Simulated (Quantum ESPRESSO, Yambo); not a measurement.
# A GW chain in Yambo: BiSI (2H monolayer (Janus)), part 3 of 3

Aim: the G0W0 gap of BiSI (2H monolayer (Janus)) on PBE with spin-orbit coupling, step by step.

Quantum ESPRESSO 7.5 and Yambo 5.3.0; PBE and many-body steps on it, plane waves. Known limits of the many-body steps: not at the basis limit.

So far. Step 3 (Bands along the symmetry lines): The gap is 0.739 eV, −0.021 eV from the run before at this level. Step 4 (Empty states on the mesh, 6×6×1 mesh, 296 bands): On this mesh the gap is 0.761 eV.

## (6) Screening and self-energy, 6×6×1 mesh, 296 bands, screening to 108.8 eV

Now the one-shot GW correction: screening in the RPA, then the self-energy of the levels asked for.

This step: G0W0 on PBE with spin-orbit coupling, plane waves, norm-conserving pseudopotentials.

Input file gw3.in:

```
HF_and_locXC
gw0
dyson
ppa
em1d
rim_cut
rim_w
RandQpts= 3000000
RandGvec= 100 RL
CUTGeo= "slab z"
RandGvecW= 9 RL
EXXRLvcs= 76 Ry
VXCRLvcs= 304 Ry
Chimod= "HARTREE"
% BndsRnXp
 1 | 296 |
%
NGsBlkXp= 8 Ry
% LongDrXp
 1 | 1 | 0 |
%
% GbndRnge
 1 | 296 |
%
DysSolver= "n"
ExtendOut
PPAPntXp= 27.21138 eV
% QPkrange
 1 | 1 | 43 | 50 |
%
```

Started as:

```console
$ OMP_NUM_THREADS=1 mpirun -n 4 yambo -F gw3.in -J gw3 -C gw3 > gw3.log
```

The log of the run:

```text
 Yambo, version 5.3.0

 [02] CORE Variables Setup
 =========================

  [... cell, symmetries and grids as in the set-up ...]

  [02.05] Energies & Occupations
  ==============================

  [X] === General ===
  [X] Electronic Temperature                        :  0.000000  0.000000 [eV K]
  [X] Bosonic    Temperature                        :  0.000000  0.000000 [eV K]
  [X] Finite Temperature mode                       : no
  [X] El. density                                   :  0.19886E+24 [cm-3]
  [X] Fermi Level                                   : -0.224865 [eV]

  [X] === Gaps and Widths ===
  [X] Conduction Band Min                           :  0.760591 [eV]
  [X] Valence Band Max                              :  0.000000 [eV]
  [X] Filled Bands                                  :   46
  [X] Empty Bands                                   :   47  296
  [X] Direct Gap                                    :  0.760591 [eV]
  [X] Direct Gap localized at k                     :  1
  [X] Indirect Gap                                  :  0.760591 [eV]
  [X] Indirect Gap between kpts                     :  1  1
  [X] Last valence band width                       :  0.816660 [eV]
  [X] 1st conduction band width                     :  0.603517 [eV]

 [03] Transferred momenta grid and indexing
 ==========================================

 IBZ Q-points                                      :   7
 BZ  Q-points                                      :   36

 K/Q-points units:
 rlu = crystal or reduced units; cc = cartesian coordinates; iku = interal k-units

 Q [1]          [rlu]:  0.000000  0.000000  0.000000
 Q [2]          [rlu]:  0.15246E-16  0.16667       0.0000
 Q [3]          [rlu]:  0.30491E-16  0.33333       0.0000
 Q [4]          [rlu]: -0.45737E-16 -0.50000       0.0000
 Q [5]          [rlu]:  0.166667  0.166667  0.000000
 Q [6]          [rlu]:  0.166667  0.333333  0.000000
 Q [7]          [rlu]:  0.333333  0.333333  0.000000

 [04] Coloumb potential Random Integration (RIM)
 ===============================================

 Performing RIM of v_slab

  [04.01] RIM initialization
  ==========================

  * Diagonal components only detected *

  8 x (sBL volume)        :  0.035311 [a.u.]
  sBZ random points       :  3000000
  Points outside the sBZ  :  24001124
  RL volume               :  0.158901 [a.u.]
  Integrated volume       :  0.158894 [a.u.]

  [04.02] RIM integrals
  =====================

  Gamma point sphere radius             :  0.036772 [a.u.]
  Points outside the sphere             :  2398760
  [Int_sBZ(q=0) 1/q^2]*(Vol_sBZ)^(-1/3) =:  7.494561
                                 should be <:  7.795600

  Summary of Coulomb integrals for non-metallic bands |Q|[au] RIM/Bare

  Q [1] 0.100000E-4 0.961384 * Q [2] 0.156609 0.999992
  Q [5] 0.271255 1.025020 * Q [3] 0.313218 1.023837
  Q [6] 0.414349 1.017595 * Q [4] 0.469827 1.014691
  Q [7] 0.542510 1.011196
  Non-periodic chartesian directions : none
  Optical renormalization            :  30.23562 [au]
  Polarizability dimension           : length

 [05] Coloumb potential CutOffslab
 =================================

 Cut directionsZ
 Slab Cutoff:Z
 Symmetry test passed : yes

 [06] Dipoles
 ============

  [06.01] Setup: observables and procedures
  =========================================

  [WARNING] [x,Vnl] slows the Dipoles computation. To neglect it rename the ns.kb_pp file

 [07] Dynamic Dielectric Matrix (PPA)
 ====================================

 [WR./gw3//ndb.pp]---------------------------------------------------------------
  Brillouin Zone Q/K grids (IBZ/BZ)                :    7   36    7   36
  RL vectors                                       :  20705 [WF]
  Coulomb cutoff potential                         : slab z
  Electronic Temperature                           :  0.000000 [K]
  Bosonic    Temperature                           :  0.000000 [K]
  PPA    diel. fun.  energies                      : Perdew, Burke & Ernzerhof(X)+Perdew, Burke & Ernzerhof(C)
  wavefunctions                                    : Perdew, Burke & Ernzerhof(X)+Perdew, Burke & Ernzerhof(C)
  Global Gauge                                     : length
  X matrix size                                    :   627
  X band range                                     :    1  296
  X e/h energy range                               : -1.000000 -1.000000 [eV]
  X Time ordering                                  : R
  X Hxc Kernel                                     : HARTREE
  X Drude frequency                                :  0.000000  0.000000
  X poles                                          :  100.0000 [o/o]
  RL vectors in the sum                            :  20705
  [r,Vnl] included                                 : yes
  Field direction                                  :  0.707107E-5  0.707107E-5   0.00000
  BZ energy Double Grid                            : no
  BZ energy DbGd points                            : 0
  BZ Q point size factor                           : -1.000000
  X Optical Averaged directions                    : none

 [08] Local Exchange-Correlation + Non-Local Fock
 ================================================

 [VXC] Plane waves :  139871
 [EXS] Plane waves :  17543

 QP @ state[ 1 ] K range:  1  1
 QP @ state[ 1 ] b range:   43   50

 [xc] Functional : Perdew, Burke & Ernzerhof(X)+Perdew, Burke & Ernzerhof(C)
 [xc] LIBXC used to calculate xc functional
  PP Number of Atomic Species                      :  3
  NLCC RL compoments                               :  139871
  PP Number of Atomic Species                      :  3
  NLCC RL compoments                               :  139871

 [xc] E_xc :  -29.88285 [Ha]
      E_xc :  -59.76569 [Ry]

  Local XC kind (lXC) : Perdew, Burke & Ernzerhof(X)+Perdew, Burke & Ernzerhof(C)
  Non-Local XC kind (nlXC) : Hartree-Fock

  Corrections @ K [1] :  [eV]
 <43|nlXC|43> = -16.38299 -0.10438E-16 <43|lXC|43> = -12.89421  0.47204E-16
 <44|nlXC|44> = -16.38300  0.40333E-17 <44|lXC|44> = -12.89421 -0.11801E-16
 <45|nlXC|45> = -16.00329  0.57309E-17 <45|lXC|45> = -12.83848 -0.99312E-17
 <46|nlXC|46> = -16.00329  0.72921E-18 <46|lXC|46> = -12.83848  0.41243E-17
 <47|nlXC|47> = -10.14370 -0.15089E-17 <47|lXC|47> = -12.55513 -0.18882E-15
 <48|nlXC|48> = -10.14370 -0.41250E-18 <48|lXC|48> = -12.55513  0.94408E-16
 <49|nlXC|49> = -7.682248  0.13457E-17 <49|lXC|49> = -11.18823 -0.94408E-16
 <50|nlXC|50> = -7.682248  0.49347E-18 <50|lXC|50> = -11.18823  0.28323E-15

 [09] Dyson equation: Newton solver
 ==================================

  [09.01] RIM-W interpolation
  ===========================

  [WARNING] RIM-W works only for 2D semiconductors with slab cutoff
  Found compatible q grid: 2D
  q_min[ 1 ]:  0.16667      0.25606E-11   0.0000     [rlu]
   0.166667  0.083333  0.000000 [iku]
  q_min[ 2 ]:  0.15246E-16  0.16667       0.0000     [rlu]
   0.15246E-16  0.16667       0.0000     [iku]
  G-vectors :   9
  G-vectors loaded:   63
  Number of interpolated frequencies:  2

  Evaluating coefficients q = 0
  Evaluating coefficients q = 0

  [09.02] RIM-W integrals
  =======================

  8 x (sBL volume)        :  0.035311 [a.u.]
  sBZ random points       :  3000000
  Points outside the sBZ  :  24001124
  RL volume               :  0.158901 [a.u.]
  Integrated volume       :  0.158894 [a.u.]

  [09.03] RIM integrals
  =====================

  Comparison between head Wc = W - v averages: < Wc > [au] RIM-W/RIM

   < -Wc [Q = 1] > 0.324503E-1 0.442074E-4 * < -Wc [Q = 2] > 0.005348 0.005195
   < -Wc [Q = 3] > 0.001034 0.001016 * < -Wc [Q = 4] > 0.355284E-3 0.351644E-3
   < -Wc [Q = 5] > 0.001486 0.001457 * < -Wc [Q = 6] > 0.502351E-3 0.497266E-3
   < -Wc [Q = 7] > 0.241621E-3 0.240141E-3

  Comparison between head Wc = W - v averages: < Wc > [au] RIM-W/RIM

   < -Wc [G = 1,G`=0] > 0.324503E-1 0.442074E-4 * < -Wc [G = 2,G`=0] >-0.001677 0.000000
   < -Wc [G = 3,G`=0] >-0.001677 0.000000 * < -Wc [G = 4,G`=0] >-0.384827E-4  0.00000
   < -Wc [G = 5,G`=0] >-0.384813E-4  0.00000 * < -Wc [G = 6,G`=0] > 0.147505E-3  0.00000
   < -Wc [G = 7,G`=0] > 0.147503E-3  0.00000 * < -Wc [G = 8,G`=0] >-0.150633E-4  0.00000
   < -Wc [G = 9,G`=0] >-0.150637E-4  0.00000

 [10] G0W0 (W PPA)
 =================

 [  GW  ] Bands range     :    1  296
 [GW/PPA] G damping       :  0.100000 [eV]

 QP @ state[ 1 ] K range:  1  1
 QP @ state[ 1 ] b range:   43   50

  Sc/G bands                                       :    1  296
  Sc/G damping                                     :  0.100000 ev
  Sc bands terminator                              : no
  Sx RL components                                 :  17543

  QP @ state[ 1 ] K range                          :  1  1
  QP @ state[ 1 ] b range                          :   43   50
  GF energies kind                                 : Perdew, Burke & Ernzerhof(X)+Perdew, Burke & Ernzerhof(C)
  GF WF`s kind                                     : Perdew, Burke & Ernzerhof(X)+Perdew, Burke & Ernzerhof(C)
  Xs energies kind                                 : Perdew, Burke & Ernzerhof(X)+Perdew, Burke & Ernzerhof(C)
  Xs WF`s kind                                     : Perdew, Burke & Ernzerhof(X)+Perdew, Burke & Ernzerhof(C)

 [14] Game Over & Game summary
```

Hardware: 4 MPI ranks of Arm Neoverse V1, shared host.

Numbers from this step:

```
G0W0 gap on the points computed              : 2.316 eV
starting gap on the mesh                     : 0.7606 eV
k of the valence top                         : 0, 0, 0
k of the conduction bottom                   : 0, 0, 0
least direct G0W0 gap on the computed points : 2.316 eV
Z at the valence top                         : 0.7489
Z at the conduction bottom                   : 0.7573
```

The gap on the mesh goes from 0.76 eV to 2.32 eV, a correction of +1.55 eV.

Limits: finite bands, cutoff and mesh. v1 is the top filled band, c1 the lowest empty one. Levels before and after the correction, in eV, zero at the valence-band top of each column:

```tsv
	conduction bottom	valence top
Kohn-Sham	0.76	0.00
G0W0	2.32	0.00
```

```tsv
	level	energy (eV)
Kohn-Sham	Γ v4-v3	-0.634
Kohn-Sham	Γ v2-v1	0.000
Kohn-Sham	Γ c1-c2	0.761
Kohn-Sham	Γ c3-c4	2.574
G0W0	Γ v4-v3	-0.634
G0W0	Γ v2-v1	0.000
G0W0	Γ c1-c2	2.316
G0W0	Γ c3-c4	4.098
```

## (7) Where the time went

Times are wall times on the hardware named with each run, good to a factor of about two.

```tsv
step	time	memory (GiB)
ground state	2.8 min	2.0
bands along the symmetry lines	1.7 min	1.2
empty states on the mesh	7.3 min	3.8
```

## (8) Summary of results

```json
{
  "PBE gap": "0.74 eV, indirect (only 21 meV under the direct gap)",
  "G0W0 gap on the mesh": "2.32 eV",
  "G0W0 gap over the zone (rigid shift)": "2.29 eV",
  "GW settings": "6×6×1 mesh, 296 bands, screening to 108.8 eV, Godby-Needs plasmon pole",
  "known limits": "not at the basis limit"
}
```

**Reading.** G0W0 moves the gap on the mesh from 0.76 eV to 2.32 eV (+1.55 eV), with Z of 0.75 and 0.76 at the edges. The mesh misses the band edges by 0.02 eV in all; a rigid shift gives 2.29 eV for the zone. Only 1 of the mesh's irreducible points was corrected, so a valley elsewhere could overtake. The dearest step here is «screening and self-energy». Bands and cutoff are finite, so the gap is not at the basis limit. The miss can reach some tenths of an eV and take either sign; the mesh is an error of its own. In the G0W0 run levels were corrected at 1 k point alone, so a gap called «on the mesh» is the least over those, and an edge elsewhere would be missed.

[Paths, hosts, dates, memory and timing lines, banners, echoed tables and standing remarks are left out of the program output.]

[Logs are printed without paths, hosts, clocks, repeated set-up lines and the standing remarks that a program may print on its own settings, such as how far it seeks lower states.]

[Runs of the session that timed out or met a known fault of the program may be left out.]

[Hosts, paths, dates, database ids (printed as entryN), source tags and the programs' standing remarks are cut or masked in the printed files.]
